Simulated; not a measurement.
**RuS2 (1T sheet): Hubbard U and Hund's J by constrained RPA**

How strongly is the local Coulomb interaction screened in RuS2 (1T sheet)?

Calculated with an electronic-structure code; non-magnetic PBE, then constrained RPA, plane waves, PAW.

## 1. Starting point

The cell holds 3 atoms: 1 Ru and 2 S. Its edges and angles: a = 3.464 Å, b = 3.464 Å, c = 29.617 Å, α = 90.0°, β = 90.0°, γ = 120.0°. Vacuum lies along c.

The structure was relaxed with PBE. The structure was generated from a model, not taken from a measurement. The runs that relaxed it are not among those shown. The program's search for lower electronic states was switched off, so nothing shows that the state found is the lowest. The default PAW set here is soft_2. Its files were made with PBE. The Coulomb interaction is cut off across the vacuum.

## 2. PBE bands and orbital weights

This step: DFT, PBE, plane waves, PAW.

input.yaml

```yaml
crystal:
  lattice:
    - [0.0, 2.4490665, 2.4490665]
    - [2.4490665, -2.4490665, 0.0]
    - [17.09949059, 17.09949059, -17.09949059]
  atoms:
    - { symbol: Ru, position: [0.0, 0.0, 0.3192165679] }
    - { symbol: S, position: [0.3333333333, 0.6666666667, 0.362300208] }
    - { symbol: S, position: [0.6666666667, 0.3333333333, 0.2761329277] }
  periodic: [true, true, false]
kpoints:
  mp_grid: { grid: [12, 12, 1] }
  band_path:
    path:
      - [0.0, 0.0, 0.0]
      - [0.5, 0.0, 0.0]
      - [0.33333333, 0.33333333, 0.0]
      - [0.0, 0.0, 0.0]
    npoints: 10
hamiltonian:
  xc: pbe
scf:
  occupations: { method: gaussian, width: 0.08 }
  n_extra_bands: 19
  max_iter: 150
  lower_state_search: "off"
output:
  eigenvalues: true
  forces: true
  stress: true
  fatbands: true
  write_density: true
  write_potential: true
  elf: true
  volumetric_format: npy
```

On the command line:

```sh
> dft run input.yaml --threads 4 --pin off --max-ram 14745MiB --backend cpu --events-out ev --progress --plain --runs-dir out
```

Numbers of over 12 decimals in the logs are rounded to 6 here.

Log:

```text
scf.n_extra_bands = 19 over 14 filled bands (N_el = 28.0): the run solves 33 bands
Engine: dft, aarch64-unknown-linux-gnu
Pseudopotentials: kind: paw
Pseudopotential: Ru, paw, valence charge 16, recommended cutoff 420 eV (normal), Ru.paw
Pseudopotential: S, paw, valence charge 6, recommended cutoff 420 eV (normal), S.paw
Functional definition: PBE
  parameter kappa = 0.804
  parameter beta = 0.066725
  exchange = pbe_x(kappa = kappa, mu = beta*pi^2/3)
  correlation = pbe_c(beta = beta)
Crystal: 3 atoms, lattice volume = 307.684 Å³
Basis set: ecut = 420 eV, 6009 PW (Γ), exchange–correlation on 48×48×400 points (8 copies of the dense FFT grid, shifted against one another)
Bands: 33, of which v1, the nominal top of the filled ones, is band 14 counted from 1 (13 counted from 0)
Symmetry: 12 space group operations
Space group: P-3m1 (ITA 164), of the structure as read, at distance tolerance 6.8e-5 Å
k-points: 19 of 144
Non-local potential: Ru, projectors of the file, l = 0: 3, l = 1: 2, l = 2: 2, l = 3: 1
Non-local potential: S, projectors of the file, l = 0: 2, l = 1: 2, l = 2: 2
PAW form: soft (Blöchl's): semilocal exchange-correlation on the pseudo side does not see the compensation charge
PAW one-centre angular grid: Ru, 590 points (default); XC on 64 Gauss nodes
PAW one-centre angular grid: S, 110 points (default); XC on 64 Gauss nodes
Initial density: superposition of atomic densities (neutral atoms: chi_scale 0, normalization atom), corrected by the library's trained network
Initial wavefunctions: pseudopotential atomic-orbital guess
Functional: x = pbe(κ = 0.804, μ = 0.219515), c = pbe(β = 0.066725)
SCF iter   1: F=—  HF=-7683.226100 eV  |F-HF|=—  |Δ(HF+E_count)|=         —  Δρ=1.49e-3  dr2=8.74e-3  ethr=1.77e-3  ⟨swp⟩=11.3  Hψ=4877  notcnv=0  defer=178
preconditioner: auto → LDOS  [metal: Δε(μ)=0.037 eV  Ē_g=13.180 eV  σ=0.080 eV  W_gap=0.25  n_scr=16 (ndim 8)  ℏωp=9.5 eV  f_vac=0.784  D(μ)=4.94/eV (n_scr^D=16)  β→1.0]
SCF iter   2: F=—  HF=-7683.226870 eV  |F-HF|=—  |Δ(HF+E_count)|=   7.70e-4  Δρ=9.24e-4  dr2=2.24e-3  ethr=3.12e-5  ⟨swp⟩=3.7  Hψ=1443  notcnv=0  defer=226
SCF iter   3: F=—  HF=-7683.226429 eV  |F-HF|=—  |Δ(HF+E_count)|=   4.41e-4  Δρ=1.96e-4  dr2=1.67e-4  ethr=7.98e-6  ⟨swp⟩=3.2  Hψ=834  notcnv=0  defer=226
SCF iter   4: F=—  HF=-7683.226500 eV  |F-HF|=—  |Δ(HF+E_count)|=   7.13e-5  Δρ=1.24e-4  dr2=7.45e-5  ethr=5.96e-7  ⟨swp⟩=2.5  Hψ=720  notcnv=0  defer=226
SCF iter   5: F=—  HF=-7683.226400 eV  |F-HF|=—  |Δ(HF+E_count)|=   1.00e-4  Δρ=5.49e-5  dr2=1.81e-5  ethr=2.66e-7  ⟨swp⟩=2.1  Hψ=663  notcnv=0  defer=226
SCF iter   6: F=—  HF=-7683.226405 eV  |F-HF|=—  |Δ(HF+E_count)|=   5.88e-6  Δρ=1.83e-5  dr2=1.61e-6  ethr=6.46e-8  ⟨swp⟩=2.1  Hψ=552  notcnv=0  defer=226
iter 7 met the thresholds in force, and the SCF goes on: an eigenvalue changes by 18.30 meV, over its tolerance of 10.00 meV (output.eigenvalues, Limitations)
SCF iter   7: F=-7683.226409 eV  HF=-7683.226408 eV  |F-HF|=2.28e-7  |Δ(HF+E_count)|=   2.97e-6  Δρ=3.32e-6  dr2=3.13e-8  ethr=3.57e-10  ⟨swp⟩=30.5  Hψ=8793  notcnv=0
SCF iter   8: F=-7683.226409 eV  HF=-7683.226409 eV  |F-HF|=4.51e-9  |Δ(HF+E_count)|=   2.39e-7  Δρ=4.60e-7  dr2=9.18e-10  ethr=1.12e-10  ⟨swp⟩=17.2  Hψ=4979  notcnv=0
SCF 1 converged in 8 iterations: F = -7683.226409 eV  dr2 = 9.18e-10
  greatest PAW one-centre occupation: 0.998 electrons in one spin orbital (limit 2), on the Ru atom at site 0 (counted from 0), in its partial waves of l = 0
NSCF: frozen V_eff on 31 k-points
SCF converged after 8 iterations
an eigenvalue changed by more than its tolerance at an iteration that met the thresholds in force, so the SCF went on 1 time: the last check found none over its tolerance
Free energy (F): -7683.226409 eV
Harris-Foulkes:  -7683.226409 eV  (|F-HF|=4.51e-9)
Internal energy: -7683.210662 eV  (E = F + TS)
E sigma→0 (E₀):  -7683.218535 eV
Entropy (-TS):   -0.015747 eV (-5.249 meV/atom)
Fermi energy:    -5.598880 eV
--- Per-component energies (eV) ---
  E_band       = -657.734077
  E_kinetic    = 725.867859
  E_local      = -45038.443216  (includes V_loc(G=0)·N_el)
  E_nonlocal   = 401.388453
  E_hartree    = 21948.502192
  E_xc         = -382.927452
  E_vxc        = -411.620208  (∫ρ·V_xc dr)
  E_paw        = -4661.609972  (= ΣΔE_a)
  E_vpaw       = -231.933298  (= ΣTr[D̂ρ^β])
  E_aug_tail   = -0.000180  (compensation charges beyond the density's cutoff)
  E_ewald      = 19324.011655
  E_smearing   = -0.015747  (= −TS)
  E_closure    = -0.000000  (closes the sum)
  Σ components = -7683.226409   (vs F -7683.226409, Δ=0.00e0)
--- Forces (eV/Å), atoms counted from 1 ---
  atom   1  Ru    -0.00000000     0.00000000     0.00000000
  atom   2  S     -0.02104639    -0.02104639     0.02104639
  atom   3  S      0.02104639     0.02104639    -0.02104639
  max |Σ_I F_I| component: 1.39e-17 eV/Å
--- 2D stress c σ (N/m, compression-positive) ---
        0.041613      -0.020807       0.020807
       -0.020807       0.041613       0.020807
        0.020807       0.020807       0.041613
  P = ½ c Tr σ = 0.0624 N/m
--- Band table (eV; the first three rows and the last of 19) ---
  k-point 0: bands = [... 10 lower, -7.3825, -6.9480, -6.0704, -6.0704, -5.7005, -2.2246, -2.2246, -0.5709 (-0.5722°), ... 15 higher]
  k-point 1: bands = [... 10 lower, -7.5718, -6.7848, -6.3641, -5.8879, -5.4412, -2.6291, -2.3359, -0.4224 (-0.4240°), ... 15 higher]
  k-point 2: bands = [... 10 lower, -7.8944, -6.6288, -6.4808, -5.6186, -5.2390, -3.2934, -2.5481, -0.0412 (-0.0431°), ... 15 higher]
  k-point 18: bands = [... 10 lower, -8.8231, -8.2847, -6.8441, -5.5552, -5.5552, -3.1410, -3.1410, 2.1146, ... 15 higher]
  ° read free of the cell's end (the report's vacuum.weakly_bound_levels)
```

It took 10 s on 4 threads of Arm Neoverse V1, shared host; peak memory 0.68 GiB; 37 s of CPU time.

Reading the cycles: dr2 is the Hartree energy of the density residual (eV), the measure of convergence; HF is the Harris–Foulkes estimate of the energy, which meets the free energy F at convergence.

Electronic bands along the path, in eV, zero at the Fermi level:

```
  point  band 11  band 12  band 13  band 14  band 15  band 16  band 17  band 18
      Γ    -1.78    -1.35    -0.47    -0.47    -0.10     3.37     3.37     5.03
halfway    -2.49    -1.22    -0.88     0.03     0.35     2.13     2.95     6.01
      M    -2.03    -1.96    -1.35    -0.81    -0.32     3.19     3.38     6.31
halfway    -3.15    -2.23    -1.08    -0.43    -0.04     2.50     3.11     7.07
      K    -3.22    -2.69    -1.25     0.04     0.04     2.46     2.46     7.71
halfway    -3.26    -1.08    -1.00     0.18     0.19     2.23     2.58     6.44
      Γ    -1.78    -1.35    -0.47    -0.47    -0.10     3.37     3.37     5.03
```

Of the projections kept (Ru 4d, S 3p), the largest for each band there; the rest of the weight can lie on other orbitals:

```
point     band 11    band 12     band 13     band 14     band 15    band 16     band 17    band 18
    Γ  Ru 4d 0.98  S 3p 0.99   S 3p 0.99   S 3p 0.99  Ru 4d 0.60  S 3p 0.63   S 3p 0.63  S 3p 0.02
    M   S 3p 0.97  S 3p 0.98  Ru 4d 0.75  Ru 4d 1.00  Ru 4d 0.80  S 3p 0.60  Ru 4d 0.44  S 3p 0.12
    K   S 3p 0.54  S 3p 0.98  Ru 4d 0.94  Ru 4d 0.65  Ru 4d 0.65  S 3p 0.45   S 3p 0.45  S 3p 0.10
    Γ  Ru 4d 0.98  S 3p 0.99   S 3p 0.99   S 3p 0.99  Ru 4d 0.60  S 3p 0.63   S 3p 0.63  S 3p 0.02
```

ELF in the ca plane at fractional y = 0.000, with atoms of Ru within 0.2 Å of it. It is the smooth field of the valence electrons, not physical close to the nuclei.

Values, 5 rows by 16 columns, each cell a mean:
```
0.00 0.00 0.00 0.00 0.00 0.00 0.06 0.24 0.54 0.43 0.18 0.03 0.00 0.00 0.00 0.00
0.00 0.00 0.00 0.00 0.00 0.05 0.37 0.56 0.28 0.38 0.56 0.22 0.02 0.00 0.00 0.00
0.00 0.00 0.00 0.00 0.00 0.11 0.56 0.71 0.31 0.50 0.71 0.38 0.04 0.00 0.00 0.00
0.00 0.00 0.00 0.00 0.00 0.03 0.25 0.45 0.33 0.34 0.44 0.14 0.01 0.00 0.00 0.00
0.00 0.00 0.00 0.00 0.00 0.00 0.04 0.22 0.54 0.48 0.14 0.01 0.00 0.00 0.00 0.00
```
Columns run along c (16.0 Å, from fractional 0.03 to 0.57 of the cell), rows up along a (3.5 Å). Atoms in or near the plane, at fractional coordinates: Ru at (0.32, 0.00).

Valence density in the ca plane at fractional y = 0.000, with atoms of Ru within 0.2 Å of it. It is the smooth field of the valence electrons, not physical close to the nuclei.

Values in units of 1e0 e/Å³, 5 rows by 16 columns, each cell a mean:
```
0.0 0.0 0.0 0.0 0.0 0.0 0.0 0.3 4.8 2.5 0.1 0.0 0.0 0.0 0.0 0.0
0.0 0.0 0.0 0.0 0.0 0.0 0.1 0.3 0.5 0.4 0.2 0.0 0.0 0.0 0.0 0.0
0.0 0.0 0.0 0.0 0.0 0.0 0.1 0.4 0.3 0.3 0.3 0.0 0.0 0.0 0.0 0.0
0.0 0.0 0.0 0.0 0.0 0.0 0.1 0.3 1.1 0.7 0.2 0.0 0.0 0.0 0.0 0.0
0.0 0.0 0.0 0.0 0.0 0.0 0.0 0.3 6.3 3.3 0.1 0.0 0.0 0.0 0.0 0.0
```
Columns run along c (16.0 Å, from fractional 0.03 to 0.57 of the cell), rows up along a (3.5 Å). Atoms in or near the plane, at fractional coordinates: Ru at (0.32, 0.00).

## 3. Constrained RPA: Ru t2g + anion p, bands v8 to c1, 6×6×1 mesh, medium accuracy

Constrained RPA screens the interaction with every transition except those inside the target bands, which a later many-body model would treat itself.

This step: constrained RPA on PBE, plane waves, PAW.

input.yaml, the sections that differ from step 2:

```yaml
kpoints:
  mp_grid: { grid: [12, 12, 1] }
output:
  crpa:
    kmesh: [6, 6, 1]
    target_bands: [v8, c1]
    projections:
      - { species: Ru, l: d, shell: 4, orbitals: [dxz, dyz, dxy] }
      - { species: S, l: p, shell: 3 }
  local_orbitals:
    kmesh: [12, 12, 1]
    orbitals:
      - { species: Ru, l: d, shell: 4, orbitals: [dxz, dyz, dxy] }
      - { species: S, l: p, shell: 3 }
    window: { bands: [v8, c1] }
    seedname: lo
# crystal, hamiltonian, scf: as in step 2
```

Log:

```text
[...]
Crystal: 3 atoms, lattice volume = 307.684 Å³
Basis set: ecut = 420 eV, 6009 PW (Γ)
Bands: 33, of which v1, the nominal top of the filled ones, is band 14 counted from 1 (13 counted from 0)
Symmetry: 12 space group operations
[...]
k-points: 19 of 144
[...]
SCF iter   1: F=—  HF=-7683.226002 eV  |F-HF|=—  |Δ(HF+E_count)|=         —  Δρ=1.49e-3  dr2=8.74e-3  ethr=1.77e-3  ⟨swp⟩=11.3  Hψ=4885  notcnv=0  defer=178
[...]
SCF iter   7: F=-7683.226438 eV  HF=-7683.226438 eV  |F-HF|=8.53e-8  |Δ(HF+E_count)|=   3.21e-6  Δρ=3.19e-6  dr2=2.53e-8  ethr=3.57e-10  ⟨swp⟩=19.1  Hψ=6096  notcnv=0
SCF 1 converged in 7 iterations: F = -7683.226438 eV  dr2 = 2.53e-8
[...]
NSCF: frozen V_eff on 22 k-points
[...]
cRPA screening: q 1/36
cRPA screening: q 2/36
cRPA screening: q 6/36 (q-point 3)
cRPA screening: q 10/36 (q-point 4)
cRPA screening: q 12/36 (q-point 8)
cRPA screening: q 14/36 (q-point 9)
cRPA screening: q 18/36 (q-point 10)
cRPA screening: q 22/36 (q-point 11)
cRPA screening: q 26/36 (q-point 12)
cRPA screening: q 28/36 (q-point 15)
cRPA screening: q 30/36 (q-point 16)
cRPA screening: q 34/36 (q-point 17)
cRPA screening: q 36/36 (q-point 22)
SCF converged after 7 iterations
Free energy (F): -7683.226438 eV
[...]
Internal energy: -7683.210691 eV  (E = F + TS)
E sigma→0 (E₀):  -7683.218565 eV
Entropy (-TS):   -0.015747 eV (-5.249 meV/atom)
Fermi energy:    -5.598759 eV
[...]
--- Band table (eV; the first three rows and the last of 19) ---
  k-point 0: bands = [... 10 lower, -7.3824, -6.9479, -6.0703, -6.0703, -5.7003, -2.2245, -2.2245, -0.5715, ... 15 higher]
  k-point 1: bands = [... 10 lower, -7.5716, -6.7847, -6.3640, -5.8878, -5.4410, -2.6290, -2.3358, -0.4235, ... 15 higher]
  k-point 2: bands = [... 10 lower, -7.8942, -6.6286, -6.4807, -5.6185, -5.2388, -3.2933, -2.5480, -0.0429, ... 15 higher]
  k-point 18: bands = [... 10 lower, -8.8230, -8.2846, -6.8439, -5.5551, -5.5551, -3.1409, -3.1409, 2.1150, ... 15 higher]
  the weakly bound empty levels are not read free of the cell's end (no_gap_told)
--- cRPA (band scheme, projected local orbitals): target bands 7..15 (1-based), 9 Wannier function(s), 6×6×1 mesh, 30 bands' worth read of 35 solved, ecut_chi 136.0 eV, v(q+G=0) probe_charge, pair densities all_electron ---
  χ-basis size per q: N_G = 1095..1143
  window electrons = 16.0000, filled by tetrahedron_uncorrected; constrained ε̄⁻¹(q = 0, 0) head = 0.617381; min gauge Gram eig = 0.3251
  Kanamori averages over each shell's own Wannier functions (sites counted from 0, functions from 1):
  Each shell's averages of U are screened by what lies outside the whole window alone: parameters of one model of all the shells.
    Site 0, 4D, 3 of 5 d orbitals (Wannier functions 1, 2, 3; wannier90's mr 2, 3, 5):
      screened: U = 4.0282 eV, U' = 3.1351 eV, J = 0.4338 eV
      screened, to within: U = 1.3e-2 eV, U' = 1.3e-2 eV, J = 7.2e-4 eV
      bare: V = 15.1506 eV, V' = 13.9199 eV, J = 0.6017 eV
    Site 1, 3P, 3 of 3 p orbitals (Wannier functions 4, 5, 6; wannier90's mr 1, 2, 3):
      screened: U = 3.8026 eV, U' = 2.9091 eV, J = 0.3387 eV
      screened, to within: U = 6.3e-3 eV, U' = 6.3e-3 eV, J = 6.9e-4 eV
      bare: V = 11.4926 eV, V' = 9.8275 eV, J = 0.5647 eV
    Site 2, 3P, 3 of 3 p orbitals (Wannier functions 7, 8, 9; wannier90's mr 1, 2, 3):
      screened: U = 3.8026 eV, U' = 2.9091 eV, J = 0.3387 eV
      screened, to within: U = 6.3e-3 eV, U' = 6.3e-3 eV, J = 6.9e-4 eV
      bare: V = 11.4926 eV, V' = 9.8275 eV, J = 0.5647 eV
  Hermiticity witness max|P − P†| over intra, direct and exchange elements: 8.44e-15 eV (screened), 1.78e-15 eV (bare)
  Reality witness max|Im| over intra, direct and exchange elements: 3.14e-12 eV (screened), 7.41e-12 eV (bare)
```

Wall time 5.1 min (4 threads); peak memory 1.8 GiB.

Numbers from this step:

```yaml
u: 4.028 eV
u_prime_inter_orbital: 3.135 eV
j: 0.4338 eV
bare_v: 15.15 eV
bare_j: 0.6017 eV
stated_bound_on_u: 0.01300 eV
u_over_bare_v: 0.2659
electrons_in_the_window: 16
head_of_the_constrained_inverse_dielectric_matrix: 0.6174
least_eigenvalue_of_the_projection_s_overlap: 0.3251
target_functions: 9
bands_in_the_sums: 30
r_m_s_miss_of_the_model_bands: 6.31e-4 eV
width_of_the_target_bands: 6.451 eV
weight_of_the_projected_orbitals_in_the_window: 0.9552
```

On the Ru t2g shell, screening brings the on-site interaction from 15.2 eV down to U = 4.03 eV.

Kanamori averages over each shell's functions. Crpa shells, by row:

```
site  element  shell  orbitals  U (eV)  U' (eV)  J (eV)  bare V (eV)  bare V' (eV)  bare J (eV)  bound on U (eV)
   1       Ru     4D         3   4.028    3.135  0.4338        15.15         13.92       0.6017            0.013
   2        S     3P         3   3.803    2.909  0.3387        11.49         9.828       0.5647         0.006215
   3        S     3P         3   3.803    2.909  0.3387        11.49         9.828       0.5647         0.006215
```

Density-density elements U_iijj, eV. U matrix, by row:

```
orbital  Ru1 dxz  Ru1 dyz  Ru1 dxy  S2 pz  S2 px  S2 py  S3 pz  S3 px  S3 py
Ru1 dxz    4.028    3.135    3.135  1.758  2.271  1.715  2.271  1.758  1.715
Ru1 dyz    3.135    4.028    3.135  1.614   1.99  1.614  2.271  1.715  1.758
Ru1 dxy    3.135    3.135    4.028  1.715  2.271  1.758   1.99  1.614  1.614
  S2 pz    1.758    1.614    1.715  3.803  2.909  2.909  1.575  1.681  1.476
  S2 px    2.271     1.99    2.271  2.909  3.803  2.909  1.681  1.575  1.476
  S2 py    1.715    1.614    1.758  2.909  2.909  3.803  1.476  1.476  1.376
  S3 pz    2.271    2.271     1.99  1.575  1.681  1.476  3.803  2.909  2.909
  S3 px    1.758    1.715    1.614  1.681  1.575  1.476  2.909  3.803  2.909
  S3 py    1.715    1.758    1.614  1.476  1.476  1.376  2.909  2.909  3.803
```

Exchange elements U_ijji, eV. J matrix, by row:

```
orbital  Ru1 dxz  Ru1 dyz  Ru1 dxy  S2 pz  S2 px  S2 py  S3 pz  S3 px  S3 py
Ru1 dxz        -    0.434    0.434  0.031  0.155  0.007  0.155  0.031  0.007
Ru1 dyz    0.434        -    0.434  0.003  0.078  0.003  0.155  0.007  0.031
Ru1 dxy    0.434    0.434        -  0.007  0.155  0.031  0.078  0.003  0.003
  S2 pz    0.031    0.003    0.007      -  0.339  0.339  0.007   0.03  0.002
  S2 px    0.155    0.078    0.155  0.339      -  0.339   0.03  0.007  0.002
  S2 py    0.007    0.003    0.031  0.339  0.339      -  0.002  0.002  0.001
  S3 pz    0.155    0.155    0.078  0.007   0.03  0.002      -  0.339  0.339
  S3 px    0.031    0.007    0.003   0.03  0.007  0.002  0.339      -  0.339
  S3 py    0.007    0.031    0.003  0.002  0.002  0.001  0.339  0.339      -
```

Projected local orbitals of the target window. The electronic bands at the labelled points (eV, zero at the Fermi level; # counts the bands kept):

```
  point     #5     #6     #7     #8     #9
      Γ  -1.78  -1.35  -0.47  -0.47  -0.10
halfway  -2.49  -1.22  -0.88   0.03   0.35
      M  -2.03  -1.96  -1.35  -0.81  -0.32
halfway  -3.15  -2.23  -1.08  -0.43  -0.04
      K  -3.22  -2.69  -1.25   0.04   0.04
halfway  -3.26  -1.08  -1.00   0.18   0.19
      Γ  -1.78  -1.35  -0.47  -0.47  -0.10
```

The same for Kohn-Sham, solved directly:

```
point     #5     #6     #7     #8     #9
    Γ  -1.78  -1.35  -0.47  -0.47  -0.10
    M  -2.03  -1.96  -1.35  -0.81  -0.32
    K  -3.22  -2.69  -1.25   0.04   0.04
    Γ  -1.78  -1.35  -0.47  -0.47  -0.10
```

The first set of electronic bands as a text plot (rows in eV):

```
    0.2 |   **********                     ******************
    0.0 |***  ************        ***********     **  *****  ****
   -0.3 | ****        **  ********  **       **            *****
   -0.6 |***            **      ****           ***           ****
   -0.8 |   ********      ******             *******  *******
   -1.1 |   **************     **********  **       *********
   -1.4 |***        **    *****          **       **         ****
   -1.6 |             **
   -1.9 |***            ********               ***           ****
   -2.2 |   ****        ****  * ****         **            **
   -2.4 |       ********       *    ****   **
   -2.7 |     **                **      ***              **
   -3.0 |                         *                   ***
   -3.2 |       **                 **********       *****
   -3.5 |                           **       *********
   -3.8 |         **  **************              **
   -4.1 |           **        **    *          *****
   -4.3 |             ********       ***     **     **
   -4.6 |       **********    ****      *  **       *******
   -4.9 |*********                ***    **       **     ********
   -5.1 |   ********                 ***************************
   -5.4 |***        ****             ***     **                 *
   -5.7 |               **         **
   -5.9 |                 *********
         Γ                   M           K                      Γ
```

Onsite levels, by row:

```
orbital  level less Fermi level (eV)
Ru1 dxz                       -1.643
Ru1 dyz                       -1.643
Ru1 dxy                       -1.643
  S2 pz                       -3.114
  S2 px                       -3.114
  S2 py                       -3.114
  S3 pz                       -3.114
  S3 px                       -3.114
  S3 py                       -3.114
```

Largest distinct elements between sites. Hoppings, by row:

```
   from       to     cell  distance (Å)   t (eV)
  S2 py    S3 py   -1 1 0         4.744    1.009
  S2 py  Ru1 dyz    1 1 0         2.372   0.8289
  S2 pz    S3 pz    0 1 0         3.242   0.3641
Ru1 dxy  Ru1 dxy    0 1 0         3.464  -0.3521
  S2 px    S2 px  -1 -1 0         3.464   0.2103
  S3 px    S3 pz  -1 -1 0         3.464   0.2072
Ru1 dyz    S2 pz  -1 -1 0         2.372  -0.1443
Ru1 dxy    S3 py   -1 1 0         5.442  -0.1235
  S2 pz    S3 py    1 1 0         4.744   0.1175
Ru1 dxz    S2 py  -1 -2 0         4.198   0.0984
Ru1 dyz  Ru1 dyz   0 -1 0         3.464   0.0896
  S2 py    S3 py    0 0 0         3.242  -0.0872
```

(Part 1 of 2 ends here.)

[Paths, hosts, dates, memory and timing lines, banners, echoed tables and standing remarks are left out of the program output.]

[Logs are printed without paths, hosts, clocks, repeated set-up lines and the standing remarks that a program may print on its own settings, such as how far it seeks lower states.]

[Runs of the session that timed out or met a known fault of the program may be left out.]

[Hosts, paths, dates, database ids (printed as entryN), source tags and the programs' standing remarks are cut or masked in the printed files.]
